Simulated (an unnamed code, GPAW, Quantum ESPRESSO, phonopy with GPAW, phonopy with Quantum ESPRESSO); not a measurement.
# Na3SI (Pm-3m): zone-centre modes from displaced atoms, part 2 of 3

Wanted: relaxed cell and Γ modes of Na3SI (Pm-3m), from more than one program.

unnamed code; DFT PBE, scalar-relativistic, plane waves, PAW (first level; the others are named where they enter).

So far. Step 2 (A first look): A gap of 2.4 eV opens on this mesh, so the crystal is taken as an insulator; the start stands at -1.0 GPa. Step 4 (Tight relaxation): The pressure is down to 0.002 GPa, small enough for phonons. The relaxed cell has a = 5.324 Å (conventional setting).

The structure was built from a prototype and need not be the compound's stable phase.

### Step 5. Linear response in the unnamed code

Linear response needs no supercell and no finite shift, so it serves as the reference. The response to a field is asked too, for the Born charges and infrared strengths.

The input, input.yaml:

```yaml
crystal:
  lattice:
    - [5.324362545, 0.0, 0.0]
    - [0.0, 5.324362545, 0.0]
    - [0.0, 0.0, 5.324362545]
  atoms:
    - { symbol: I, position: [0.0, 0.0, 0.0] }
    - { symbol: S, position: [0.5, 0.5, 0.5] }
    - { symbol: Na, position: [0.5, 0.5, 0.0] }
    - { symbol: Na, position: [0.5, 0.0, 0.5] }
    - { symbol: Na, position: [0.0, 0.5, 0.5] }
kpoints:
  mp_grid: { grid: [4, 4, 4] }
hamiltonian:
  xc: pbe
scf:
  occupations: { method: fixed }
output:
  eigenvalues: true
phonons:
  method: dfpt
  dielectric: true
  rigid_motions: translations
```

Started as:

```console
dft run input.yaml --threads 2 --pin off --max-ram 5120MiB --backend cpu --events-out ev --progress --plain --runs-dir out
```

Numbers of over 12 decimals in the logs are rounded to 6 here.

What it wrote:

```text
[...]
Crystal: 5 atoms, lattice volume = 150.939 Å³
Basis set: ecut = 420 eV, 2945 PW (Γ), exchange–correlation on 72×72×72 points (8 copies of the dense FFT grid, shifted against one another)
Bands: 30, of which v1, the nominal top of the filled ones, is band 25 counted from 1 (24 counted from 0)
Symmetry: 48 space group operations
k-points: 30 of 64 (irreducible under 2 space group operations, time reversal used)
[...]
SCF iter   1: F=—  HF=-12879.837712 eV  |F-HF|=—  |Δ(HF+E_count)|=         —  Δρ=8.81e-4  dr2=3.64e-3  ethr=1.77e-3  ⟨swp⟩=5.4  Hψ=3131  notcnv=0  defer=82
[...]
SCF iter  10: F=-12879.832946 eV  HF=-12879.832946 eV  |F-HF|=1.82e-12  |Δ(HF+E_count)|=  8.55e-11  Δρ=3.04e-8  dr2=2.04e-12  ethr=1.00e-12  ⟨swp⟩=14.3  Hψ=5928  notcnv=0
SCF 1 converged in 10 iterations: F = -12879.832946 eV  dr2 = 2.04e-12
[...]
DFPT response loops at Γ: preconditioner auto → Resta (q_TF=auto, 2.269 Å⁻¹)  ε∞=4.9 (no band partly filled); β = 1.00, the filter's whole step (`scf.mixing.beta` (0.50) is not read by the response loops at its default; to damp them type it under 1.00, their step now; it binds the ground state too); Broyden in place of MSR1
── the response to a field inside a basis, on 4×4×4 k-points: an SCF that follows is theirs, and a resumed run solves both again ──
Bands: 26, of which v1, the nominal top of the filled ones, is band 25 counted from 1 (24 counted from 0)
k-points: 4 of 64
[...]
Eigensolver: Dense (4 Hₖ)
SCF iter   1: F=—  HF=-12879.821212 eV  |F-HF|=—  |Δ(HF+E_count)|=         —  Δρ=9.98e-5  dr2=3.31e-6  ethr=1.00e-1
[...]
SCF iter   3: F=-12879.821219 eV  HF=-12879.821219 eV  |F-HF|=1.82e-8  |Δ(HF+E_count)|=   2.01e-6  Δρ=3.21e-6  dr2=2.07e-8  ethr=2.14e-9
SCF 1 converged in 3 iterations: F = -12879.821219 eV  dr2 = 2.07e-8
[...]
DFPT response loops at Γ: preconditioner auto → none (the input reference at scf.mixing.eps_inf says where Resta's filter doesn't serve); β = 0.50; Broyden in place of MSR1
WARN: field response: ε∞ stands inside a basis, on 4×4×4 points; the force constants stand on the 4×4×4 k-mesh, whose period is 12.10 times the interband length at k = (0.0000, 0.0000, 0.0000), direct gap 2.492 eV, under 14: take them and everything formed from them as unconverged, and compare with a denser kpoints.mp_grid
SCF converged after 10 iterations
Free energy (F): -12879.832946 eV
[...]
Internal energy: -12879.832946 eV  (E = F + TS)
E sigma→0 (E₀):  -12879.832946 eV
Fermi energy:    2.099108 eV
[...]
--- Band table (eV; the first three rows and the last of 30) ---
  k-point 0: bands = [... 21 lower, 0.8068, 2.0991, 2.0991, 2.0991, 4.5907, 6.5826, 6.5826, 9.5246, ... 1 higher]
  k-point 1: bands = [... 21 lower, 0.9078, 1.6147, 1.9778, 1.9778, 5.4843, 6.8787, 7.2380, 9.2035, ... 1 higher]
  k-point 2: bands = [... 21 lower, 1.0400, 1.2535, 1.8242, 1.8242, 6.6695, 7.3417, 7.4084, 8.6435, ... 1 higher]
  k-point 29: bands = [... 21 lower, 0.5814, 1.3371, 1.3371, 1.3371, 7.9953, 7.9953, 7.9953, 8.5219, ... 1 higher]
--- Phonons (Γ-DFPT): 4 representative perturbations + reference, on 30 of 64 k-points (Σ response iterations 12) ---
  k mesh reduced under 2 symmetry operations, with k and −k counted as one. Each operation leaves every solved perturbation unchanged. A smaller set is not considered because the run solves the response to a homogeneous field
  ASR residual: 1.966e-3 → 0.000e0 eV/Å²; symmetrization residual: 1.043e-5 eV/Å²
  ASR residual per site (eV/Å²): 8.70e-6 1.10e-3 1.97e-3 1.97e-3 1.97e-3
  Γ frequencies (cm⁻¹): -9.82 -9.82 -9.82 0.00 0.00 0.00 35.94 35.94 35.94 110.95 110.95 110.95 303.43 303.43 303.43
  ε∞ (high-frequency dielectric tensor):
        3.402679     0.000000     0.000000
        0.000000     3.402679     0.000000
        0.000000     0.000000     3.402679
  softest optical mode at Γ: -9.82 cm⁻¹; the repairs (sum rule, projections) moved no ω² at Γ by more than (5.01 cm⁻¹)²
  Born effective charges Z* (e; rows j = field, columns β = displacement):
    site 0:
        -1.38289   -0.00000    0.00000
        -0.00000   -1.38289    0.00000
         0.00000    0.00000   -1.38289
    site 1:
        -1.88170    0.00000    0.00000
         0.00000   -1.88170    0.00000
         0.00000    0.00000   -1.88170
    site 2:
         1.06029    0.00000    0.00000
        -0.00000    1.06029    0.00000
         0.00000    0.00000    1.14401
    site 3:
         1.06029   -0.00000   -0.00000
        -0.00000    1.14401    0.00000
         0.00000    0.00000    1.06029
    site 4:
         1.14401    0.00000    0.00000
         0.00000    1.06029    0.00000
         0.00000   -0.00000    1.06029
  Z* charge neutrality: 6.318e-3 e pre-enforcement
  solved inside a basis spanned on kpoints, on 4×4×4 k-points, its susceptibility summed on 8×8×8: ε∞ is read to err by 8.5e-3, Z* by 2.0e-2 e (field_mesh: kpoints solves on kpoints); Z* is corrected for what the basis lacks
  optical modes at Γ without the LO–TO term, one row a degenerate level:
      ω (cm⁻¹)  modes    IR ((D/Å)²/amu)
         -9.82      3             6.0691
         35.94      3             0.0000
        110.95      3             3.2146
        303.43      3            10.1123
  optical modes at Γ + LO–TO along q̂ = [1.0000, 0.0000, 0.0000]:
      ω (cm⁻¹)  modes    IR ((D/Å)²/amu)
         -9.82      2             4.0461
         35.94      3             0.0000
         68.67      1             0.5450
        110.95      2             2.1431
        135.52      1             1.6206
        303.43      2             6.7416
        328.71      1             4.2998
  optical modes at Γ + LO–TO along q̂ = [0.0000, 1.0000, 0.0000]:
      ω (cm⁻¹)  modes    IR ((D/Å)²/amu)
         -9.82      2             4.0461
         35.94      3             0.0000
         68.67      1             0.5450
        110.95      2             2.1431
        135.52      1             1.6206
        303.43      2             6.7416
        328.71      1             4.2998
  optical modes at Γ + LO–TO along q̂ = [0.0000, 0.0000, 1.0000]:
      ω (cm⁻¹)  modes    IR ((D/Å)²/amu)
         -9.82      2             4.0461
         35.94      3             0.0000
         68.67      1             0.5450
        110.95      2             2.1431
        135.52      1             1.6206
        303.43      2             6.7416
        328.71      1             4.2998
```

Wall time 50 s (2 threads of Arm Neoverse V2, shared host); peak memory 0.86 GiB; 96 s of CPU time.

Worked out from the results:

```yaml
sum_rule_residual_before_enforcement: 0.001966 eV/Å²
miss_of_the_charge_sum_rule: 0.006318 e
estimated_error_of_the_dielectric_tensor: 0.008539
estimated_error_of_the_born_charges: 0.02019 e
highest_optical_zone_centre_mode_no_lo_to_term: 303.4 cm⁻¹
lowest_optical_zone_centre_mode: -9.82 cm⁻¹
mean_high_frequency_dielectric_constant: 3.403
largest_born_charge_in_size_third_of_the_trace: 1.882 e
highest_mode_moved_by_the_lo_to_term: 328.7 cm⁻¹
```

No LO-TO term; unit eigenvectors of the mass-weighted matrix. Modes at Γ, with each element's share of the kinetic energy (negative means imaginary):

| mode | frequency (cm⁻¹) | symmetry | I % | S % | Na % |
| --- | --- | --- | --- | --- | --- |
| 1 | -9.8 | T1u | 38 | 3 | 59 |
| 2 | -9.8 | T1u | 38 | 3 | 59 |
| 3 | -9.8 | T1u | 38 | 3 | 59 |
| 4 | 0.0 | T1u | 56 | 14 | 30 |
| 5 | 0.0 | T1u | 56 | 14 | 30 |
| 6 | 0.0 | T1u | 56 | 14 | 30 |
| 7 | 35.9 | T2u | 0 | 0 | 100 |
| 8 | 35.9 | T2u | 0 | 0 | 100 |
| 9 | 35.9 | T2u | 0 | 0 | 100 |
| 10 | 111.0 | T1u | 6 | 43 | 51 |
| 11 | 111.0 | T1u | 6 | 43 | 51 |
| 12 | 111.0 | T1u | 6 | 43 | 51 |
| 13 | 303.4 | T1u | 0 | 40 | 60 |
| 14 | 303.4 | T1u | 0 | 40 | 60 |
| 15 | 303.4 | T1u | 0 | 40 | 60 |

Displacements in mode 7 (35.9 cm⁻¹), the largest set to 1:
```
I1   0.00  0.00  0.00
S2   0.00  0.00  0.00
Na3 -1.00  0.31  0.00
Na4  1.00  0.00 -0.73
Na5  0.00 -0.31  0.73
```

Displacements in mode 10 (111.0 cm⁻¹), the largest set to 1:
```
I1  -0.03  0.00 -0.20
S2   0.15 -0.01  1.00
Na3 -0.10  0.00  0.94
Na4 -0.10 -0.01 -0.63
Na5  0.14  0.00 -0.63
```

Transverse modes; imaginary modes left out. Lines of the infrared spectrum (strongest = 100):

| position (cm⁻¹) | label | IR intensity ((D/Å)²/amu), degenerate modes summed, relative |
| --- | --- | --- |
| 36 | T2u | 0.0 |
| 111 | T1u | 32 |
| 303 | T1u | 100 |

The lowest optical mode at Γ lies at -10 cm⁻¹.

### Step 6. Forces on displaced atoms, Quantum ESPRESSO PBE

At the zone centre all cells move alike, so single atoms of the unit cell are moved, by 0.02 Å along the few directions that symmetry leaves unlike. Plane waves with GBRV ultrasoft potentials: the basis doesn't move with the atoms and converges with the cutoff.

This step: DFT PBE, plane waves, GBRV ultrasoft pseudopotentials (Quantum ESPRESSO 7.5).

The input, forces.py:

```python
import os
import numpy as np
from ase.io import read, write
from ase.calculators.espresso import Espresso, EspressoProfile
from glob import glob

def calculator(label):
    return Espresso(profile=EspressoProfile(command='mpirun -n 2 pw.x -nk 2', pseudo_dir=os.path.abspath('pseudo')), directory=label,
                    pseudopotentials={'I': 'I.upf', 'S': 'S.upf', 'Na': 'Na.upf'}, kpts=(4, 4, 4),
                    input_data=dict(ecutwfc=45.0, ecutrho=270.0, occupations='smearing', smearing='gaussian', degauss=0.002, conv_thr=1e-10,
                                    mixing_beta=0.7, electron_maxstep=200, tprnfor=True, tstress=False))

forces = []
for name in sorted(glob('POSCAR-*')):
    atoms = read(name, format='vasp')
    atoms.calc = calculator(name.replace('POSCAR', 'disp'))
    forces.append(atoms.get_forces())
    print(name, 'energy', round(atoms.get_potential_energy(), 6), 'eV  largest force', round(float(abs(forces[-1]).max()), 5), 'eV/A', flush=True)
np.save('forces.npy', np.array(forces))
```

The input, POSCAR:

```
I  S  Na
 1.0000000000000000
     5.3243625449999996    0.0000000000000000    0.0000000000000000
     0.0000000000000000    5.3243625449999996    0.0000000000000000
     0.0000000000000000    0.0000000000000000    5.3243625449999996
 I   S   Na 
   1   1   3
Direct
  0.0000000000000000  0.0000000000000000  0.0000000000000000
  0.4999999999999999  0.4999999999999999  0.4999999999999999
  0.4999999999999999  0.4999999999999999  0.0000000000000000
  0.4999999999999999  0.0000000000000000  0.4999999999999999
  0.0000000000000000  0.4999999999999999  0.4999999999999999
```

The input, displace.py:

```python
import phonopy
from phonopy.interface.calculator import read_crystal_structure, write_supercells_with_displacements

cell, info = read_crystal_structure('POSCAR', interface_mode='vasp')
ph = phonopy.Phonopy(cell, supercell_matrix=[1, 1, 1], primitive_matrix='P')
ph.generate_displacements(distance=0.02)
write_supercells_with_displacements('vasp', ph.supercell, ph.supercells_with_displacements)
ph.save('phonopy_disp.yaml')
print(len(ph.supercells_with_displacements), 'displaced supercells of', len(ph.supercell), 'atoms')
```

Started as:

```console
python displace.py
python forces.py
```

What it wrote:

```text
POSCAR-001 energy -5118.4212 eV  largest force 0.0128 eV/A
POSCAR-002 energy -5118.420266 eV  largest force 0.10063 eV/A
POSCAR-003 energy -5118.420751 eV  largest force 0.07078 eV/A
```

The largest force components lie between 0.013 and 0.10 eV/Å.

(Continued in part 3 of 3.)

[Host names and launcher messages were left out of these logs when they were recorded.]

[Logs are printed without paths, hosts, clocks, repeated set-up lines and the standing remarks that a program may print on its own settings, such as how far it seeks lower states.]

[Hosts, paths, dates, database ids (printed as entryN), source tags and the programs' standing remarks are cut or masked in the printed files.]
